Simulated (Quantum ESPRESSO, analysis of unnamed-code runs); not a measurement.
Records of electronic-structure calculations.

### Vibrations at Mg_Al-H in AlN (P6_3mc) from displaced atoms (Quantum ESPRESSO)

The cell holds 129 atoms: 63 Al, 64 N, 1 Mg and 1 H. Cell: a = 14.591 Å, b = 14.591 Å, c = 11.678 Å, α = 125.2°, β = 125.2°, γ = 94.5°. It derives from AlN. Nearest the centre at fractional (0.553, 0.386, 0.500): N94 at 0.27 Å, H129 at 1.32 Å, Mg117 at 1.85 Å, Al8 at 2.00 Å, Al86 at 2.01 Å, Al20 at 2.01 Å, N90 at 3.05 Å, N89 at 3.06 Å.

| Item | Value |
| --- | --- |
| method | Quantum ESPRESSO plane-wave DFT, LDA, GBRV 1.5 LDA potentials; relaxation of all atoms of a defect supercell at fixed charge in a uniform background (and 2 further levels or steps) |
| program | Quantum ESPRESSO 7.5 and analysis of the unnamed code runs 0.2.0 |
| settings of one run | cutoff 612.256 eV, 268 bands, valence Mg: 10.0, N: 5.0, Al: 3.0, H: 1.0 e, potential kinds Mg: us, N: us, Al: us, H: us, LDA form PZ81 |
| cost | 43 runs, 89 min in all on 4 MPI ranks of Arm Neoverse V1, shared host (the runs of this entry) |
| notes | The program’s warnings: negative rho. Limits: harmonic modes at zero temperature, one cell at the zone centre, and LDA’s own bond lengths, which move frequencies by a few per cent; hydrogen in a bridge or a short hydrogen bond is strongly anharmonic, and modes on the outer displaced atoms depend on the cut. |
| atoms displaced | 7 |
| highest modes | 3115, 982, 974, 712 cm⁻¹ |
| highest mode lies on | H129, share 0.94 |

The highest mode lies at 3115 cm⁻¹, with a share of 0.94 on H129. In the relaxed cell the nearest neighbours of H129 are N94 at 1.05 Å, Al8 at 1.99 Å and Al86 at 1.99 Å.

[Hosts, paths, dates, database ids (printed as entryN), source tags and the programs' standing remarks are cut or masked in the printed files.]
